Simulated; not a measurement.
# What went wrong? random rock-salt alloy of CaS and PbS (64 atoms)

Program: an electronic-structure code. The cell: 12 Pb, 32 S and 20 Ca.

File input.yaml:

```yaml
crystal:
  lattice:
    - [11.5646, 0.0, 0.0]
    - [0.0, 11.5646, 0.0]
    - [0.0, 0.0, 11.5646]
  atoms:
    - { symbol: Pb, position: [0.00095, 0.00455, 0.00048] }
    - { symbol: S, position: [0.25057, 0.00287, 0.99926] }
    - { symbol: Pb, position: [0.99971, 0.25123, 0.24903] }
    - { symbol: S, position: [0.2523, 0.24832, 0.24742] }
    - { symbol: Ca, position: [0.24918, 0.99899, 0.25241] }
    - { symbol: S, position: [0.99996, 0.99994, 0.24784] }
    - { symbol: Ca, position: [0.24805, 0.24856, 0.00027] }
    - { symbol: S, position: [0.00121, 0.24889, 0.00082] }
    - { symbol: Pb, position: [0.00228, 0.00012, 0.49935] }
    - { symbol: S, position: [0.24722, 0.9975, 0.49758] }
    - { symbol: Ca, position: [0.99841, 0.24933, 0.75013] }
    - { symbol: S, position: [0.24643, 0.24995, 0.74902] }
    - { symbol: Ca, position: [0.25041, 0.00164, 0.7465] }
    - { symbol: S, position: [0.99887, 0.99973, 0.74991] }
    - { symbol: Pb, position: [0.25171, 0.25072, 0.50043] }
    - { symbol: S, position: [0.00103, 0.25008, 0.50122] }
    - { symbol: Ca, position: [0.00041, 0.49685, 0.00129] }
    - { symbol: S, position: [0.24844, 0.50144, 0.99701] }
    [... 40 atom lines left out ...]
    - { symbol: Ca, position: [0.50234, 0.74969, 0.74988] }
    - { symbol: S, position: [0.751, 0.74824, 0.7494] }
    - { symbol: Pb, position: [0.75251, 0.49989, 0.74779] }
    - { symbol: S, position: [0.50094, 0.5006, 0.74789] }
    - { symbol: Pb, position: [0.74894, 0.75225, 0.49997] }
    - { symbol: S, position: [0.50125, 0.74732, 0.50004] }
kpoints:
  mp_grid: { grid: [1, 1, 1] }
hamiltonian:
  xc: pbe
scf:
  occupations: { method: gaussian, width: 0.025 }
  eigensolver: { kind: { support_functions: { accuracy: medium, spacing: 0.6 } } }
  max_iter: 75
output:
  forces: true
```

Launch:

```
$ dft run input.yaml --threads 4 --pin off --max-ram 8192MiB --backend cpu --events-out ev --progress --plain --runs-dir out
```

Numbers of over 12 decimals in the logs are rounded to 6 here.

What it wrote:

```text
Warning: scf.eigensolver.kind.support_functions: disabling space-group detection — the functions' gradient is summed over unrotated k-points, so no spatial operation reduces the k-mesh or symmetrises the density; time reversal is kept, so that k and −k are solved as one point where they differ and the mesh holds both, and exact exchange and, on two spinor components, a DFT+U term hold to it where the run has them: [...]
settings of this run that can trade accuracy for cost: scf.eigensolver.kind.support_functions [...]
Engine: dft, aarch64-unknown-linux-gnu
Pseudopotentials: kind: paw
Pseudopotential: Pb, paw, valence charge 14, recommended cutoff 420 eV (normal), Pb.paw
Pseudopotential: S, paw, valence charge 6, recommended cutoff 420 eV (normal), S.paw
Pseudopotential: Ca, paw, valence charge 10, recommended cutoff 420 eV (normal), Ca.paw
Functional definition: PBE
  parameter kappa = 0.804
  parameter beta = 0.066725
  exchange = pbe_x(kappa = kappa, mu = beta*pi^2/3)
  correlation = pbe_c(beta = beta)
Crystal: 64 atoms, lattice volume = 1546.649 Å³
Basis set: ecut = 420 eV, 30215 PW (Γ), exchange–correlation on 160×160×160 points (8 copies of the dense FFT grid, shifted against one another)
Bands: 336, of which v1, the nominal top of the filled ones, is band 280 counted from 1 (279 counted from 0)
Symmetry: 1 space group operations
k-points: 1
Non-local potential: Pb, projectors of the file, l = 0: 2, l = 1: 2, l = 2: 2, l = 3: 2
Non-local potential: S, projectors of the file, l = 0: 2, l = 1: 2, l = 2: 2
Non-local potential: Ca, projectors of the file, l = 0: 3, l = 1: 2, l = 2: 2
PAW form: soft (Blöchl's): semilocal exchange-correlation on the pseudo side does not see the compensation charge
PAW one-centre angular grid: Pb, 590 points (default); XC on 64 Gauss nodes
PAW one-centre angular grid: S, 110 points (default); XC on 64 Gauss nodes
PAW one-centre angular grid: Ca, 110 points (default); XC on 64 Gauss nodes
Initial density: superposition of atomic densities (chi_scale 0.1, normalization cell, long waves kept (reshape's long-wave potential 0.95 eV rms))
Initial wavefunctions: pseudopotential atomic-orbital guess
Functional: x = pbe(κ = 0.804, μ = 0.219515), c = pbe(β = 0.066725)
SCF iter   1: F=—  HF=-207895.285100 eV  |F-HF|=—  |Δ(HF+E_count)|=         —  Δρ=8.93e-2  dr2=2.71e2  ethr=1.00e-1
preconditioner: auto → Resta (q_TF=auto, 2.303 Å⁻¹)  ε∞=12.7  [insulator: Δε(μ)=0.229 eV  Ē_g=11.018 eV  σ=0.025 eV  W_gap=1.00  n_scr=304 (ndim 8)  ℏωp=18.9 eV  f_vac=0.000  D(μ)=0.00/eV (n_scr^D=0)  ε∞_Penn≈3.9]
SCF iter   2: F=—  HF=-207950.496807 eV  |F-HF|=—  |Δ(HF+E_count)|=    5.52e1  Δρ=4.41e-2  dr2=7.66e1  ethr=4.84e-2
SCF iter   3: F=—  HF=-207939.032526 eV  |F-HF|=—  |Δ(HF+E_count)|=    1.15e1  Δρ=1.43e-2  dr2=1.58e1  ethr=1.37e-2  κ⁻¹=1.0e0(r=1)
SCF iter   4: F=—  HF=-207936.065136 eV  |F-HF|=—  |Δ(HF+E_count)|=    2.97e0  Δρ=5.34e-3  dr2=2.60e0  ethr=2.82e-3  κ⁻¹=4.8e-2(r=2)
SCF iter   5: F=—  HF=-207935.637402 eV  |F-HF|=—  |Δ(HF+E_count)|=   4.28e-1  Δρ=2.47e-3  dr2=3.14e-1  ethr=4.64e-4  κ⁻¹=2.4e-3(r=3)
SCF iter   6: F=—  HF=-207935.640907 eV  |F-HF|=—  |Δ(HF+E_count)|=   3.51e-3  Δρ=9.75e-4  dr2=3.15e-2  ethr=5.61e-5  κ⁻¹=8.4e-5(r=4)
SCF iter   7: F=—  HF=-207935.739592 eV  |F-HF|=—  |Δ(HF+E_count)|=   9.87e-2  Δρ=3.37e-4  dr2=3.72e-3  ethr=5.62e-6  κ⁻¹=3.0e-5(r=5)
SCF iter   8: F=—  HF=-207935.758822 eV  |F-HF|=—  |Δ(HF+E_count)|=   1.92e-2  Δρ=1.38e-4  dr2=4.05e-4  ethr=6.64e-7  κ⁻¹=5.1e-6(r=6)
SCF iter   9: F=—  HF=-207935.770846 eV  |F-HF|=—  |Δ(HF+E_count)|=   1.20e-2  Δρ=4.41e-5  dr2=4.47e-5  ethr=7.22e-8  κ⁻¹=2.1e-7(r=7)
SCF iter  10: F=—  HF=-207935.779234 eV  |F-HF|=—  |Δ(HF+E_count)|=   8.39e-3  Δρ=1.52e-5  dr2=5.07e-6  ethr=7.98e-9  κ⁻¹=4.1e-7(r=7)
SCF iter  11: F=—  HF=-207935.785676 eV  |F-HF|=—  |Δ(HF+E_count)|=   6.44e-3  Δρ=8.23e-6  dr2=1.47e-6  ethr=9.05e-10  κ⁻¹=2.4e-7(r=7)
SCF iter  12: F=-207935.785676 eV  HF=-207935.785676 eV  |F-HF|=6.82e-8  |Δ(HF+E_count)|=   8.55e-8  Δρ=2.13e-6  dr2=1.73e-7  ethr=2.63e-10
SCF 1 converged in 12 iterations: F = -207935.924232 eV  dr2 = 1.73e-7
[...]
SCF converged after 12 iterations
Stability not checked: this state was not tested for a lower state beside it, because the mixer in use, unlike msr1, does not test its closes by its own steps (another_mixer; see scf.mixing.algorithm and scf.lower_state_search)
Free energy (F): -207935.924232 eV
Harris-Foulkes:  -207935.924232 eV  (|F-HF|=6.82e-8)
Internal energy: -207935.924232 eV  (E = F + TS)
E sigma→0 (E₀):  -207935.924232 eV
Fermi energy:    8.175631 eV
--- Per-component energies (eV) ---
  E_band       = -3429.474387
  E_kinetic    = 13547.784738
  E_local      = -31254.097913  (includes V_loc(G=0)·N_el)
  E_nonlocal   = 4961.618644
  E_softening  = 4.483201  (part of E_nonlocal)
  E_grid_corr  = -190.983581  (part of E_nonlocal)
  E_hartree    = 10998.943599
  E_xc         = -8899.452138
  E_vxc        = -8289.227937  (∫ρ·V_xc dr)
  E_paw        = -160376.049758  (= ΣΔE_a)
  E_vpaw       = -4393.431603  (= ΣTr[D̂ρ^β])
  E_aug_tail   = 0.000411  (compensation charges beyond the density's cutoff)
  E_ewald      = -36914.533259
  E_smearing   = -0.000000  (= −TS)
  E_closure    = 0.000000  (closes the sum)
  E_support_correction = -0.138556  (second-order, or where that is not computed along the SCF)
  E_support_correction_error = 3.7e-5  (of E_support_correction; not in F)
  Σ components = -207935.924232   (vs F -207935.924232, Δ=0.00e0)
--- Forces (eV/Å), atoms counted from 1 ---
  atom   1  Pb    -2.06560110    -9.15685523    -1.01371608
  atom   2  S      0.41376440     0.50799152    -0.07786174
  atom   3  Pb     0.66362824    -2.84877112     2.37403406
  atom   4  S     -0.05352589    -0.05378203    -0.46232225
  atom   5  Ca    -0.43140869    -0.33793668     0.63215225
  atom   6  S     -0.12795003     0.03907665     0.11587547
  atom   7  Ca    -0.57543582    -0.37584009     0.12132958
  atom   8  S     -0.02756304     0.53597997    -0.28101209
  atom   9  Pb    -4.95542980    -0.26520168     1.29762305
  atom  10  S      0.45429823    -0.47295728    -0.04483017
  atom  11  Ca    -0.55792754    -0.32344239    -0.08186781
  atom  12  S     -0.02922349    -0.02067048     0.39723695
  atom  13  Ca    -0.04098762     0.47977852    -1.10040957
  atom  14  S      0.33401611    -0.02035390    -0.12323378
[...]
atom  63  Pb     2.46168984    -4.96354177     0.16214952
  atom  64  S     -0.41640991     0.05305111     0.04786371
  max |Σ_I F_I| component: 1.14e1 eV/Å
--- Band table (eV) ---
  k-point 0: bands = ["-33.3768", "-33.3515", "-33.3490", "-33.3351", [... 272 levels ...], "6.8255", "7.1436", "7.1736", "7.2305", "9.1208", "9.1892", "9.2837", "9.2993", "9.5005", "9.7732", "9.9207", "9.9932"]
  guard bands above this table: 48 of the run's 336 bands (output.publish_guard_bands: true publishes all)
settings of this run that can trade accuracy for cost: scf.eigensolver.kind.support_functions [...]
```

Run time: 22 s. Hardware: 4 threads of Arm Neoverse V2, shared host; peak memory 1.5 GiB; 81 s of CPU time.

Against a sound run (Kohn-Sham DFT, PBE, PAW (set soft_2), plane waves):

- r.m.s. difference of force components: 1566 meV/Å
- longest difference of force vectors: 9198 meV/Å
- force difference over r.m.s. force: 554.9 %
- energy difference: 3756 meV/atom

Q: Name the fault and the fix.

A grid far too coarse: support_functions.spacing = 0.6.

The fix is to leave the spacing at the level's default.

The run converged all the same, so the exit status doesn't show the fault.

[Logs are printed without paths, hosts, clocks, repeated set-up lines and the standing remarks that a program may print on its own settings, such as how far it seeks lower states.]

[Hosts, paths, dates, database ids (printed as entryN), source tags and the programs' standing remarks are cut or masked in the printed files.]
